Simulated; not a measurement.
## k-point convergence of GW for WSeS (2H monolayer (Janus))

How dense a mesh does GW need for WSeS (2H monolayer (Janus)), and how does the time grow?

Calculated with an electronic-structure code; G0W0 on PBEsol, plane waves, PAW; PAW set soft_1.

## (1) Set-up

The cell holds 3 atoms: 1 W, 1 S and 1 Se. Its edges and angles: a = 3.207 Å, b = 3.207 Å, c = 29.700 Å, α = 90.0°, β = 90.0°, γ = 120.0°. Vacuum lies along c.

The structure was relaxed with PBEsol. The runs that relaxed it are not among those shown. Spin-orbit coupling is left out unless a step names it. The Coulomb interaction is cut off across the vacuum.

## (2) The 3×3×1 mesh

G0W0 replaces the xc potential by the self-energy, built once from these orbitals. Only a window of levels is corrected, while the sums run over the empty bands that the input names. This step takes PAW set soft_1 files.

The input, input.yaml:

```yaml
crystal:
  lattice:
    - [3.2071974962, 0.0, 0.0]
    - [-1.6035987481, 2.7775145067, 0.0]
    - [0.0, 0.0, 29.7]
  atoms:
    - { symbol: W, position: [0.3333333333, 0.6666666667, 0.5029145149] }
    - { symbol: S, position: [0.6666666667, 0.3333333333, 0.5545391362] }
    - { symbol: Se, position: [0.6666666667, 0.3333333333, 0.4454608638] }
  periodic: [true, true, false]
kpoints:
  mp_grid: { grid: [3, 3, 1] }
hamiltonian:
  xc: pbesol
  pseudopotentials: { kind: paw, paw: { folder: soft_1 }, xc_functional: pbe }
scf:
  occupations: { method: fixed }
gw:
  n_empty_bands: 238
  ecut_chi: 54.0
  qp_bands: [v2, c2]
  qp_kpoints: band_edges
  screening: { model: contour_deformation }
```

Started as:

```
$ dft run input.yaml --threads 8 --pin off --max-ram 17510MiB --backend cpu --events-out ev --progress --plain --runs-dir out
```

Numbers of over 12 decimals in the logs are rounded to 6 here.

What it wrote:

```text
Engine: dft, x86_64-unknown-linux-gnu
Pseudopotentials: kind: paw
Pseudopotential: W, paw, valence charge 14, recommended cutoff 420 eV (normal), soft_1/W.paw
Pseudopotential: S, paw, valence charge 6, recommended cutoff 420 eV (normal), soft_1/S.paw
Pseudopotential: Se, paw, valence charge 16, recommended cutoff 420 eV (normal), soft_1/Se.paw
Functional definition: PBEsol
  exchange = pbesol_x
  correlation = pbesol_c
Crystal: 3 atoms, lattice volume = 264.569 Å³
Basis set: ecut = 420 eV, 5259 PW (Γ)
Bands: 22, of which v1, the nominal top of the filled ones, is band 18 counted from 1 (17 counted from 0)
Symmetry: 6 space group operations
Space group: P3m1 (ITA 156), of the structure as read, at distance tolerance 6.4e-5 Å
k-points: 3 of 9 (time reversal used)
Non-local potential: W, projectors of the file, l = 0: 3, l = 1: 2, l = 2: 2, l = 3: 1
Non-local potential: S, projectors of the file, l = 0: 2, l = 1: 2, l = 2: 1
Non-local potential: Se, projectors of the file, l = 0: 2, l = 1: 2, l = 2: 3, l = 3: 1
PAW form: soft (Blöchl's): semilocal exchange-correlation on the pseudo side does not see the compensation charge
PAW frozen core: W, regenerated for the run's functional, and the local potential with it (the file was generated under x = pbe(κ = 0.804, μ = 0.219515), c = pbe(β = 0.066725))
PAW frozen core: S, regenerated for the run's functional, and the local potential with it (the file was generated under x = pbe(κ = 0.804, μ = 0.219515), c = pbe(β = 0.066725))
PAW frozen core: Se, regenerated for the run's functional, and the local potential with it (the file was generated under x = pbe(κ = 0.804, μ = 0.219515), c = pbe(β = 0.066725))
PAW one-centre angular grid: W, 590 points (default); XC on 64 Gauss nodes
PAW one-centre angular grid: S, 110 points (default); XC on 64 Gauss nodes
PAW one-centre angular grid: Se, 590 points (default); XC on 64 Gauss nodes
Initial density: superposition of atomic densities (neutral atoms: chi_scale 0, normalization atom)
Initial wavefunctions: pseudopotential atomic-orbital guess
Functional: x = pbesol(κ = 0.804, μ = 0.123457), c = pbesol(β = 0.046)
SCF iter   1: F=—  HF=-16569.286955 eV  |F-HF|=—  |Δ(HF+E_count)|=         —  Δρ=1.76e-2  dr2=1.64e0  ethr=3.10e-3  ⟨swp⟩=7.0  Hψ=378  notcnv=0  defer=6
preconditioner: auto → Resta (q_TF=auto, 1.957 Å⁻¹)  ε∞=2.2  [insulator: Δε(μ)=1.761 eV  Ē_g=8.883 eV  n_scr=18 (ndim 8)  ℏωp=9.7 eV  f_vac=0.758  ε∞_Penn≈2.2  vacuum switching on, ρ_ref=5.7e-3 e/Å³]
SCF iter   2: F=—  HF=-16569.021136 eV  |F-HF|=—  |Δ(HF+E_count)|=   2.66e-1  Δρ=1.07e-2  dr2=1.40e0  ethr=3.10e-3  ⟨swp⟩=5.3  Hψ=156  notcnv=0  defer=6
SCF iter   3: F=—  HF=-16568.962601 eV  |F-HF|=—  |Δ(HF+E_count)|=   5.85e-2  Δρ=6.98e-3  dr2=9.82e-1  ethr=3.10e-3  ⟨swp⟩=5.0  Hψ=107  notcnv=0  defer=6
SCF iter   4: F=—  HF=-16568.866542 eV  |F-HF|=—  |Δ(HF+E_count)|=   9.61e-2  Δρ=2.60e-3  dr2=3.91e-2  ethr=2.73e-3  ⟨swp⟩=3.7  Hψ=116  notcnv=0  defer=4
SCF iter   5: F=—  HF=-16568.872478 eV  |F-HF|=—  |Δ(HF+E_count)|=   5.94e-3  Δρ=1.12e-3  dr2=1.51e-2  ethr=1.08e-4  ⟨swp⟩=4.3  Hψ=146  notcnv=0  defer=6
SCF iter   6: F=—  HF=-16568.870791 eV  |F-HF|=—  |Δ(HF+E_count)|=   1.69e-3  Δρ=5.37e-4  dr2=3.45e-3  ethr=4.20e-5  ⟨swp⟩=2.7  Hψ=92  notcnv=0  defer=6
SCF iter   7: F=—  HF=-16568.870505 eV  |F-HF|=—  |Δ(HF+E_count)|=   2.86e-4  Δρ=2.02e-4  dr2=2.20e-4  ethr=9.58e-6  ⟨swp⟩=4.7  Hψ=141  notcnv=0  defer=6
SCF iter   8: F=—  HF=-16568.870481 eV  |F-HF|=—  |Δ(HF+E_count)|=   2.33e-5  Δρ=6.61e-5  dr2=1.27e-5  ethr=6.11e-7  ⟨swp⟩=3.3  Hψ=130  notcnv=0  defer=6
SCF iter   9: F=—  HF=-16568.870487 eV  |F-HF|=—  |Δ(HF+E_count)|=   6.07e-6  Δρ=1.59e-5  dr2=4.33e-6  ethr=3.52e-8  ⟨swp⟩=3.7  Hψ=136  notcnv=0  defer=6
SCF iter  10: F=—  HF=-16568.870487 eV  |F-HF|=—  |Δ(HF+E_count)|=   2.91e-7  Δρ=5.83e-6  dr2=3.34e-7  ethr=1.20e-8  ⟨swp⟩=2.3  Hψ=86  notcnv=0  defer=6
SCF iter  11: F=-16568.870487 eV  HF=-16568.870487 eV  |F-HF|=2.07e-10  |Δ(HF+E_count)|=   4.21e-8  Δρ=1.20e-6  dr2=6.77e-9  ethr=2.78e-10  ⟨swp⟩=11.0  Hψ=435  notcnv=0
SCF 1 converged in 11 iterations: F = -16568.870487 eV  dr2 = 6.77e-9
[...]
NSCF: frozen V_eff on 3 k-points
G₀W₀ screening: q 1/3
[... further progress lines ...]
NSCF: frozen V_eff on 1 k-points
SCF converged after 11 iterations
Free energy (F): -16568.870487 eV
Harris-Foulkes:  -16568.870487 eV  (|F-HF|=2.07e-10)
Internal energy: -16568.870487 eV  (E = F + TS)
E sigma→0 (E₀):  -16568.870487 eV
Fermi energy:    -5.390295 eV
--- Per-component energies (eV) ---
  E_band       = -1143.978746
  E_kinetic    = 640.405987
  E_local      = -81550.025014  (includes V_loc(G=0)·N_el)
  E_nonlocal   = -340.597189
  E_hartree    = 40437.117936
  E_xc         = -439.278633
  E_vxc        = -405.084152  (∫ρ·V_xc dr)
  E_paw        = -11129.650960  (= ΣΔE_a)
  E_vpaw       = -362.899786  (= ΣTr[D̂ρ^β])
  E_aug_tail   = -0.000210  (compensation charges beyond the density's cutoff)
  E_ewald      = 35811.865338
  E_core_change = 1.292259  (= ΣΔE_core)
  E_smearing   = -0.000000  (= −TS)
  E_closure    = 0.000000  (closes the sum)
  Σ components = -16568.870487   (vs F -16568.870487, Δ=0.00e0)
--- Band table (eV) ---
  k-point 0: bands = [... 14 lower, -7.7869, -6.6677, -6.6677, -5.5987, -2.4064, -2.4064, -2.1518, -2.1518]
  k-point 1: bands = [... 14 lower, -8.3591, -7.4819, -6.6915, -6.6103, -3.1075, -2.8312, -1.8310, -0.9354]
  k-point 2: bands = [... 14 lower, -9.2633, -8.8166, -7.8232, -5.3903, -3.5821, -2.3604, -1.4797, 0.0408]
--- G₀W₀: contour deformation, 6 samples at zero and on the imaginary axis and 1 off it, 9 q-points, 238 empty bands' worth ---
  eigenvalues of the whole cell's RPA ε∞ on this k-mesh (on a slab, of 1 + 4πα/V) = 1.1737, 4.7747, 4.7747; static W/v taken at q = 0 is 0.410847
  gw.qp_kpoints: band_edges: 3 of 3 stored k-points solved, in 1 pass; an edge of the gap read off the rows below is read off those points alone
    ik  band        ε_KS         Σx   Σc(E_QP)       V_xc       Z   E_QP_lin       E_QP  E_QP is
     0    17     -6.6677   -20.3269     1.9027   -18.5959  0.7136    -6.4971    -6.4961  root
     0    18     -5.5987   -17.9789     1.0797   -17.0137  0.7169    -5.4846    -5.4842  root
     0    19     -2.4064   -13.6466    -4.0210   -18.4060  0.7135    -1.6403    -1.6680  root
     0    20     -2.4064   -13.6466    -4.0210   -18.4060  0.7135    -1.6403    -1.6680  root
     1    17     -6.6915   -19.3633     2.2392   -17.1718  0.7125    -6.6438    -6.6437  root
     1    18     -6.6103   -18.4714     1.6685   -16.8591  0.7058    -6.5542    -6.5540  root
     1    19     -3.1075   -13.3195    -3.9016   -17.8237  0.7172    -2.4876    -2.5050  root
     1    20     -2.8312   -15.2583    -4.0547   -20.0598  0.7078    -2.0552    -2.0844  root
     2    17     -7.8232   -19.5445     2.8182   -16.6777  0.6930    -7.8718    -7.8717  root
     2    18     -5.3903   -19.0492     1.1949   -18.0076  0.7144    -5.2377    -5.2369  root
     2    19     -3.5821   -14.9069    -4.2331   -19.9148  0.7095    -2.7764    -2.8072  root
     2    20     -2.3604   -12.4847    -4.0805   -17.1760  0.7203    -1.7316    -1.7496  root
```

The job ended after 7.3 s (8 threads of AMD EPYC 9B14 (Zen 4), shared host; peak memory 1.5 GiB).

The column dr2 measures how far the density is from self-consistency, as an energy; F and HF (Harris–Foulkes) agree once it is small.

Numbers from this step:

- bands summed: 256
- plane waves in the screening matrix: 209
- q-points in the mesh: 9
- G0W0 gap on the mesh: 2.430 eV
- k of the valence top: 0.3333, 0.3333, 0
- k of the conduction bottom: 0.3333, 0.3333, 0
- starting gap on the mesh: 1.808 eV
- Z at the valence top: 0.7144
- Z at the conduction bottom: 0.7095
- least direct G0W0 gap on the computed points: 2.430 eV

The gap on the mesh goes from 1.81 eV to 2.43 eV, a correction of +0.62 eV. Between the two edge states, bare exchange in place of the xc potential would open the gap by 6.05 eV, and correlation takes back 5.43 eV.

## (3) The 6×6×1 mesh

Only the mesh changes. It samples the long-range screening, which converges on its own terms.

input.yaml, as its differences from that of step 2:

```diff
@@ -11,3 +11,3 @@
 kpoints:
-  mp_grid: { grid: [3, 3, 1] }
+  mp_grid: { grid: [6, 6, 1] }
 hamiltonian:
```

What it wrote:

```text
[...]
Crystal: 3 atoms, lattice volume = 264.569 Å³
Basis set: ecut = 420 eV, 5259 PW (Γ)
Bands: 22, of which v1, the nominal top of the filled ones, is band 18 counted from 1 (17 counted from 0)
[... 1 set-up line as in the run before ...]
[...]
k-points: 7 of 36 (time reversal used)
[...]
SCF iter   1: F=—  HF=-16569.294649 eV  |F-HF|=—  |Δ(HF+E_count)|=         —  Δρ=1.82e-2  dr2=1.51e0  ethr=3.10e-3  ⟨swp⟩=7.1  Hψ=893  notcnv=0  defer=13
[...]
SCF iter  11: F=-16568.884602 eV  HF=-16568.884602 eV  |F-HF|=1.76e-9  |Δ(HF+E_count)|=  6.55e-11  Δρ=1.46e-6  dr2=8.76e-9  ethr=2.78e-10  ⟨swp⟩=11.6  Hψ=858  notcnv=0
SCF 1 converged in 11 iterations: F = -16568.884602 eV  dr2 = 8.76e-9
[...]
NSCF: frozen V_eff on 7 k-points
G₀W₀ screening: q 1/7
[... further progress lines ...]
SCF converged after 11 iterations
Free energy (F): -16568.884602 eV
[...]
0    17     -6.6825   -20.1253     1.5303   -18.6370  0.7380    -6.6406    -6.6406  root
     0    18     -5.5976   -18.0699     0.9992   -17.0423  0.7375    -5.6260    -5.6260  root
     0    19     -2.4180   -13.7723    -3.7666   -18.4033  0.7353    -1.5276    -1.5535  root
     0    20     -2.4180   -13.7723    -3.7666   -18.4033  0.7353    -1.5276    -1.5535  root
     1    17     -6.8630   -18.1809     2.0972   -15.8575  0.7396    -7.0906    -7.0892  root
     1    18     -5.8498   -18.7600     1.2168   -17.5399  0.7336    -5.8531    -5.8531  root
     1    19     -3.2150   -12.8185    -3.4176   -16.9782  0.7457    -2.4559    -2.4730  root
     1    20     -2.6043   -14.1561    -3.5714   -18.5363  0.7302    -1.7707    -1.7956  root
[...]
6    17     -7.8083   -19.6668     2.7573   -16.7016  0.7072    -8.0177    -8.0161  root
     6    18     -5.4584   -18.6414     0.6639   -18.0485  0.7400    -5.3875    -5.3874  root
     6    19     -3.6286   -15.6056    -3.4601   -19.9345  0.7388    -2.7377    -2.7598  root
     6    20     -2.3676   -12.4122    -3.9741   -17.1885  0.7412    -1.5432    -1.5654  root
[key lines of the parts left out:]
Fermi energy:    -5.458432 eV
```

Run time: 27 s. Hardware: 8 threads; peak memory 3 GiB; 2.9 min of CPU time.

This step gave:

```
bands summed                                 : 256
plane waves in the screening matrix          : 209
q-points in the mesh                         : 36
G0W0 gap on the mesh                         : 2.488 eV
k of the valence top                         : 0.3333, 0.3333, 0
k of the conduction bottom                   : 0.1667, 0.1667, 0
starting gap on the mesh                     : 1.825 eV
Z at the valence top                         : 0.7400
Z at the conduction bottom                   : 0.7469
least direct G0W0 gap on the computed points : 2.628 eV
```

Against the run with 3×3×1 mesh, 238 empty bands, screening to 54 eV, PAW set soft_1 files, the gap moves by +0.06 eV. A band edge is found at another k point on this mesh.

## (4) The 9×9×1 mesh

input.yaml, as its differences from that of step 3:

```diff
@@ -11,3 +11,3 @@
 kpoints:
-  mp_grid: { grid: [6, 6, 1] }
+  mp_grid: { grid: [9, 9, 1] }
 hamiltonian:
```

What it wrote:

```text
[...]
Crystal: 3 atoms, lattice volume = 264.569 Å³
Basis set: ecut = 420 eV, 5259 PW (Γ)
Bands: 22, of which v1, the nominal top of the filled ones, is band 18 counted from 1 (17 counted from 0)
[... 1 set-up line as in the run before ...]
[...]
k-points: 12 of 81 (time reversal used)
[...]
1    20     -2.6026   -13.5743    -3.7636   -18.2086  0.7446    -1.7099    -1.7321  root
[...]
11    17     -7.8102   -19.6772     2.7489   -16.7018  0.7097    -8.0384    -8.0366  root
    11    18     -5.4618   -18.5501     0.5673   -18.0489  0.7450    -5.3957    -5.3956  root
    11    19     -3.6306   -15.7085    -3.3463   -19.9349  0.7442    -2.7319    -2.7506  root
    11    20     -2.3698   -12.4074    -3.9523   -17.1890  0.7451    -1.5194    -1.5405  root
[key lines of the parts left out:]
SCF converged after 11 iterations
Free energy (F): -16568.886945 eV
Fermi energy:    -5.461779 eV
```

The job ended after 90 s (8 threads; peak memory 3.1 GiB).

This step gave:

```yaml
bands_summed: 256
plane_waves_in_the_screening_matrix: 209
g0w0_gap_on_the_mesh: 2.604 eV
k_of_the_valence_top: 0.3333, 0.3333, 0
k_of_the_conduction_bottom: 0.1111, 0.2222, 0
starting_gap_on_the_mesh: 1.831 eV
least_direct_g0w0_gap_on_the_computed_points: 2.645 eV
```

Against the run with 6×6×1 mesh, 238 empty bands, screening to 54 eV, PAW set soft_1 files, the gap moves by +0.12 eV. A band edge is found at another k point on this mesh.

## (5) The meshes together

Times are wall times on 8 threads of AMD EPYC 9B14 (Zen 4), shared host, good to a factor of about two.

| mesh | points | irreducible | start (eV) | G0W0 (eV) | shift (eV) | mean of 1 + 4πα/V (set by the cell height) | time |
| --- | --- | --- | --- | --- | --- | --- | --- |
| 3×3×1 | 9 | 3 | 1.808 | 2.430 | +0.621 | 3.57 | 7.3 s |
| 6×6×1 | 36 | 7 | 1.825 | 2.488 | +0.663 | 3.06 | 27 s |
| 9×9×1 | 81 | 12 | 1.831 | 2.604 | +0.773 | 2.96 | 90 s |

## (6) Results

| Quantity | Value |
| --- | --- |
| 3×3×1 | 2.430 eV (shift +0.621) |
| 6×6×1 | 2.488 eV (shift +0.663) |
| 9×9×1 | 2.604 eV (shift +0.773) |
| settings | PBEsol start, 238 empty bands, 54 eV |

What this shows: The shift is +0.62 eV on 3×3×1 and +0.77 eV on 9×9×1. On 9×9×1 the edges lie at (0.333, 0.333, 0.000) and (0.111, 0.222, 0.000), on 6×6×1 at (0.333, 0.333, 0.000) and (0.167, 0.167, 0.000), so these two shifts belong to different pairs of states. The mean of 1 + 4πα/V (set by the cell height) ranges from 2.96 to 3.57 and ends at 2.96; the coarsest mesh overstates it. On 9×9×1 the states that bound the G0W0 gap lie 1.906 eV apart in the start, so part of the shift is a change of edge. From 9 to 81 points the time grows 12-fold. Bands and cutoff are modest here, so the values stand off the basis limit. The mesh in the plane is coarse for a sheet; gap and any exciton binding can still move on denser ones. The many-body steps are scalar-relativistic: spin-orbit coupling is not in them.

[Paths, hosts, dates, memory and timing lines, banners, echoed tables and standing remarks are left out of the program output.]

[Logs are printed without paths, hosts, clocks, repeated set-up lines and the standing remarks that a program may print on its own settings, such as how far it seeks lower states.]

[Runs of the session that timed out or met a known fault of the program may be left out.]

[Cells called generated may have been cut or substituted from an entry of the Crystallography Open Database or the Materials Project.]

[Hosts, paths, dates, database ids (printed as entryN), source tags and the programs' standing remarks are cut or masked in the printed files.]
